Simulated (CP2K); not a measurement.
# Near-edge X-ray absorption of 2-acetylthiazole by TDDFT, part 2 of 3

Aim: the absorption lines of gas-phase 2-acetylthiazole (C K edge), atom by atom, and how they depend on functional, basis and the core-level correction.

CP2K 2026.2; core excitations of 2-acetylthiazole by linear-response TDDFT with core-valence separation.

So far. Step 2 (Relaxing the start structure): The optimisation converged. Bond lengths (Å): C1–C2 1.509, C2–O3 1.233, C2–C4 1.482, C4–N5 1.320, C4–S8 1.744, N5–C6 1.366, C6–C7 1.382, C7–S8 1.708, C–H 1.086 to 1.099.

### 4. GW2X correction, C K edge

Level of this step: core excitations by linear-response TDDFT with core-valence separation, all-electron GAPW, PBEh(45%), GW2X correction of the core level (CP2K).

Changed: GW2X switched on. The orbitals of the earlier run with this functional and basis are copied in, so most of the SCF is skipped.

Input file run.inp:

```
&GLOBAL
  PROJECT mol
  RUN_TYPE ENERGY
  PRINT_LEVEL LOW
  PREFERRED_DIAG_LIBRARY SCALAPACK
&END GLOBAL
&FORCE_EVAL
  &DFT
    BASIS_SET_FILE_NAME EMSL_BASIS_SETS
    POTENTIAL_FILE_NAME POTENTIAL
    AUTO_BASIS RI_XAS MEDIUM
    CHARGE 0
    &MGRID
      CUTOFF 300
      REL_CUTOFF 50
      NGRIDS 5
    &END MGRID
    &QS
      METHOD GAPW
    &END QS
    &POISSON
      PERIODIC NONE
      PSOLVER WAVELET
    &END POISSON
    &SCF
      SCF_GUESS RESTART
      EPS_SCF 1.0E-07
      MAX_SCF 60
    &END SCF
    &XC
      &XC_FUNCTIONAL
        &HYB_GGA_XC_PBEH
          _BETA 0.45
        &END HYB_GGA_XC_PBEH
      &END XC_FUNCTIONAL
      &HF
        FRACTION 0.45
        &MEMORY
          MAX_MEMORY 4800
        &END MEMORY
      &END HF
    &END XC
    &XAS_TDP
      &DONOR_STATES
        DEFINE_EXCITED BY_INDEX
        ATOM_LIST 1 2 4 6 7
        STATE_TYPES 1s 1s 1s 1s 1s
        N_SEARCH 12
        LOCALIZE
      &END DONOR_STATES
      TAMM_DANCOFF T
      N_EXCITED 30
      GRID C 150 200
      &KERNEL
        RI_REGION 3
        &XC_FUNCTIONAL
          &HYB_GGA_XC_PBEH
            _BETA 0.45
          &END HYB_GGA_XC_PBEH
        &END XC_FUNCTIONAL
        &EXACT_EXCHANGE
          FRACTION 0.45
        &END EXACT_EXCHANGE
      &END KERNEL
      &GW2X
      &END GW2X
    &END XAS_TDP
    &LOCALIZE
    &END LOCALIZE
  &END DFT
  &SUBSYS
    &CELL
      ABC 15 15 15
      PERIODIC NONE
    &END CELL
    &TOPOLOGY
      &CENTER_COORDINATES
      &END CENTER_COORDINATES
    &END TOPOLOGY
    &COORD
      C    -2.262330    0.352724    0.396735
      C    -1.223789   -0.740543    0.449516
      O    -1.471790   -1.895556    0.801202
      C     0.156871   -0.373609    0.056929
      N     0.551152    0.821722   -0.339982
      C     1.888124    0.814844   -0.620141
      C     2.523936   -0.398161   -0.436145
      S     1.415939   -1.579254    0.106875
      H    -3.234277   -0.055335    0.689391
      H    -1.976293    1.176547    1.065912
      H    -2.311428    0.783224   -0.613027
      H     2.371950    1.727752   -0.962089
      H     3.571937   -0.634354   -0.595178
    &END COORD
    &KIND C
      BASIS_SET aug-cc-pVDZ
      POTENTIAL ALL
    &END KIND
    &KIND O
      BASIS_SET aug-cc-pVDZ
      POTENTIAL ALL
    &END KIND
    &KIND N
      BASIS_SET aug-cc-pVDZ
      POTENTIAL ALL
    &END KIND
    &KIND S
      BASIS_SET aug-cc-pVDZ
      POTENTIAL ALL
    &END KIND
    &KIND H
      BASIS_SET aug-cc-pVDZ
      POTENTIAL ALL
    &END KIND
  &END SUBSYS
&END FORCE_EVAL
```

Run with:

```sh
> OMP_NUM_THREADS=2 cp2k.psmp -i run.inp -o run.out
```

Numbers of over 12 decimals in the logs are rounded to 6 here.

Log:

```text
 [... SCF ...]
 Total energy:                                              -721.283907
 [...]
  # Start of calculations for donor state of type 1s for atom   4 of kind C
    The following localized MO(s) have been associated with the donor state(s)
    based on the overlap with the components of a minimal STO basis:
                                             Spin   MO index     overlap(sum)
                                                1          5          0.99035
    The next best overlap for spin 1 is 0.00000 for MO with index    1
    Mulliken population analysis retricted to the associated MO(s) yields:
                                                  Spin  MO index     charge
                                                     1         5      0.990
    - GW2X correction for donor MO with spin  1 and MO index    5:
                             iteration                convergence (eV)
                                     1                       11.637085
                                     2                        2.562798
                                     3                        0.045862
                                     4                        0.000013
      Final GW2X shift for this donor MO (eV):   4.859580
    Calculations done:
    First singlet XAS excitation energy (eV):                286.664225
    Ionization potentials for XPS (GW2X):                    293.042382
  # Start of calculations for donor state of type 1s for atom   6 of kind C
    The following localized MO(s) have been associated with the donor state(s)
    based on the overlap with the components of a minimal STO basis:
                                             Spin   MO index     overlap(sum)
                                                1          7          0.98984
    The next best overlap for spin 1 is 0.00000 for MO with index    1
    Mulliken population analysis retricted to the associated MO(s) yields:
                                                  Spin  MO index     charge
                                                     1         7      0.989
    - GW2X correction for donor MO with spin  1 and MO index    7:
                             iteration                convergence (eV)
[...]
Final GW2X shift for this donor MO (eV):   5.537432
    Calculations done:
    First singlet XAS excitation energy (eV):                287.862166
    Ionization potentials for XPS (GW2X):                    292.903669
  # Computing the RI 3-center Exchange integrals for batch    2(/   3) of 1 atoms of kind: C
  # Start of calculations for donor state of type 1s for atom   7 of kind C
    The following localized MO(s) have been associated with the donor state(s)
    based on the overlap with the components of a minimal STO basis:
                                             Spin   MO index     overlap(sum)
[...]
The next best overlap for spin 1 is 0.00000 for MO with index    1
    Mulliken population analysis retricted to the associated MO(s) yields:
                                                  Spin  MO index     charge
[...]
- GW2X correction for donor MO with spin  1 and MO index    6:
                             iteration                convergence (eV)
[...]
Final GW2X shift for this donor MO (eV):   5.143868
    Calculations done:
    First singlet XAS excitation energy (eV):                286.635598
    Ionization potentials for XPS (GW2X):                    292.622977
  # Computing the RI 3-center Exchange integrals for batch    3(/   3) of 2 atoms of kind: C
  # Start of calculations for donor state of type 1s for atom   1 of kind C
    The following localized MO(s) have been associated with the donor state(s)
    based on the overlap with the components of a minimal STO basis:
                                             Spin   MO index     overlap(sum)
[...]
The next best overlap for spin 1 is 0.00000 for MO with index    1
    Mulliken population analysis retricted to the associated MO(s) yields:
                                                  Spin  MO index     charge
[...]
- GW2X correction for donor MO with spin  1 and MO index    8:
                             iteration                convergence (eV)
[...]
Final GW2X shift for this donor MO (eV):   6.374194
    Calculations done:
    First singlet XAS excitation energy (eV):                288.188707
    Ionization potentials for XPS (GW2X):                    292.508980
  # Start of calculations for donor state of type 1s for atom   2 of kind C
    The following localized MO(s) have been associated with the donor state(s)
    based on the overlap with the components of a minimal STO basis:
                                             Spin   MO index     overlap(sum)
                                                1          4          0.99187
    The next best overlap for spin 1 is 0.00000 for MO with index    1
    Mulliken population analysis retricted to the associated MO(s) yields:
                                                  Spin  MO index     charge
                                                     1         4      0.992
    - GW2X correction for donor MO with spin  1 and MO index    4:
                             iteration                convergence (eV)
[...]
3                        0.014040
                                     4                        0.000001
      Final GW2X shift for this donor MO (eV):   6.255731
    Calculations done:
    First singlet XAS excitation energy (eV):                288.040341
    Ionization potentials for XPS (GW2X):                    295.289212
  !===========================================================================!
  !     End of TDDFPT driven X-rays absorption spectroscopy calculations      !
  !===========================================================================!
 ENERGY| Total FORCE_EVAL ( QS ) energy [hartree]           -719.100270
```

Wall time 75 s (2 threads of Arm Neoverse V1, shared host); peak memory 3.5 GiB; 2.2 min of CPU time.

The closing ENERGY line (-719.100 Ha) differs from the SCF total energy (-721.284 Ha); it is printed after the GW2X step and isn't used here.

Against PBEh(45%) in aug-cc-pVDZ, the leading lines move by +6.37 eV (C1, to 290.97), +6.25 eV (C2, to 288.04), +4.85 eV (C4, to 286.66), +5.54 eV (C6, to 287.86) and +5.15 eV (C7, to 286.64).

```csv
atom,GW2X shift (eV),core ionisation energy (eV),leading line (eV),term value (eV)
C1,6.37,292.51,290.97,1.54
C2,6.26,295.29,288.04,7.25
C4,4.86,293.04,286.66,6.38
C6,5.54,292.90,287.86,5.04
C7,5.14,292.62,286.64,5.98
```

### 5. Another basis, C K edge

Changed: basis from aug-cc-pVDZ to pc-2.

Input file run.inp:

```
&GLOBAL
  PROJECT mol
  RUN_TYPE ENERGY
  PRINT_LEVEL LOW
  PREFERRED_DIAG_LIBRARY SCALAPACK
&END GLOBAL
&FORCE_EVAL
  &DFT
    BASIS_SET_FILE_NAME EMSL_BASIS_SETS
    POTENTIAL_FILE_NAME POTENTIAL
    AUTO_BASIS RI_XAS MEDIUM
    CHARGE 0
    &MGRID
      CUTOFF 300
      REL_CUTOFF 50
      NGRIDS 5
    &END MGRID
    &QS
      METHOD GAPW
    &END QS
    &POISSON
      PERIODIC NONE
      PSOLVER WAVELET
    &END POISSON
    &SCF
      SCF_GUESS ATOMIC
      EPS_SCF 1.0E-07
      MAX_SCF 60
    &END SCF
    &XC
      &XC_FUNCTIONAL
        &HYB_GGA_XC_PBEH
          _BETA 0.45
        &END HYB_GGA_XC_PBEH
      &END XC_FUNCTIONAL
      &HF
        FRACTION 0.45
        &MEMORY
          MAX_MEMORY 4800
        &END MEMORY
      &END HF
    &END XC
    &XAS_TDP
      &DONOR_STATES
        DEFINE_EXCITED BY_INDEX
        ATOM_LIST 1 2 4 6 7
        STATE_TYPES 1s 1s 1s 1s 1s
        N_SEARCH 12
        LOCALIZE
      &END DONOR_STATES
      TAMM_DANCOFF T
      N_EXCITED 30
      GRID C 150 200
      &KERNEL
        RI_REGION 3
        &XC_FUNCTIONAL
          &HYB_GGA_XC_PBEH
            _BETA 0.45
          &END HYB_GGA_XC_PBEH
        &END XC_FUNCTIONAL
        &EXACT_EXCHANGE
          FRACTION 0.45
        &END EXACT_EXCHANGE
      &END KERNEL
    &END XAS_TDP
    &LOCALIZE
    &END LOCALIZE
  &END DFT
  &SUBSYS
    &CELL
      ABC 15 15 15
      PERIODIC NONE
    &END CELL
    &TOPOLOGY
      &CENTER_COORDINATES
      &END CENTER_COORDINATES
    &END TOPOLOGY
    &COORD
      C    -2.262330    0.352724    0.396735
      C    -1.223789   -0.740543    0.449516
      O    -1.471790   -1.895556    0.801202
      C     0.156871   -0.373609    0.056929
      N     0.551152    0.821722   -0.339982
      C     1.888124    0.814844   -0.620141
      C     2.523936   -0.398161   -0.436145
      S     1.415939   -1.579254    0.106875
      H    -3.234277   -0.055335    0.689391
      H    -1.976293    1.176547    1.065912
      H    -2.311428    0.783224   -0.613027
      H     2.371950    1.727752   -0.962089
      H     3.571937   -0.634354   -0.595178
    &END COORD
    &KIND C
      BASIS_SET pc-2
      POTENTIAL ALL
    &END KIND
    &KIND O
      BASIS_SET pc-2
      POTENTIAL ALL
    &END KIND
    &KIND N
      BASIS_SET pc-2
      POTENTIAL ALL
    &END KIND
    &KIND S
      BASIS_SET pc-2
      POTENTIAL ALL
    &END KIND
    &KIND H
      BASIS_SET pc-2
      POTENTIAL ALL
    &END KIND
  &END SUBSYS
&END FORCE_EVAL
```

Log:

```text
 [... SCF ...]
 Total energy:                                              -721.373244
 [...]
  # Start of calculations for donor state of type 1s for atom   4 of kind C
    The following localized MO(s) have been associated with the donor state(s)
    based on the overlap with the components of a minimal STO basis:
                                             Spin   MO index     overlap(sum)
                                                1          5          0.99884
[...]
Mulliken population analysis retricted to the associated MO(s) yields:
                                                  Spin  MO index     charge
                                                     1         4      0.999
    Calculations done:
    First singlet XAS excitation energy (eV):                281.489871
  !===========================================================================!
  !     End of TDDFPT driven X-rays absorption spectroscopy calculations      !
  !===========================================================================!
 ENERGY| Total FORCE_EVAL ( QS ) energy [hartree]           -721.373244
```

Wall time 3.9 min (2 threads); peak memory 5.4 GiB; 7.1 min of CPU time.

Against PBEh(45%) in aug-cc-pVDZ, the leading lines move by -0.27 eV (C1, to 284.33), -0.30 eV (C2, to 281.49), -0.29 eV (C4, to 281.52), -0.31 eV (C6, to 282.01) and -0.30 eV (C7, to 281.19); the strength of C1's goes from 0.0137 to 0.0116. The next line of C1 over the strength cut lies 0.56 eV higher, against 0.32.

```csv
atom,energy (eV),states,"strength, one atom"
C1 (bonded to C and 3 H),284.18,1,0.0086
,284.33,1,0.0116
,284.89,1,0.0277
,285.29,1,0.0226
C2 (bonded to 2 C and O),281.49,1,0.0641
,286.11,1,0.0145
,287.50,1,0.0021
,287.80,1,0.0017
"C4 (bonded to C, N and S)",281.52,1,0.0404
,284.72,1,0.0423
,285.23,1,0.0194
,286.22,1,0.0037
"C6 (bonded to C, N and H)",282.01,1,0.0460
,282.86,1,0.0146
,285.28,1,0.0169
,285.55,1,0.0103
"C7 (bonded to C, S and H)",281.19,1,0.0497
,284.28,1,0.0311
,284.44,1,0.0054
,285.26,1,0.0204
```

(Part 2 of 3 ends here.)

[Banner, clock and machine lines of the logs are left out without a mark of their own.]

[Logs are printed without paths, hosts, clocks, repeated set-up lines and the standing remarks that a program may print on its own settings, such as how far it seeks lower states.]

[Hosts, paths, dates, database ids (printed as entryN), source tags and the programs' standing remarks are cut or masked in the printed files.]
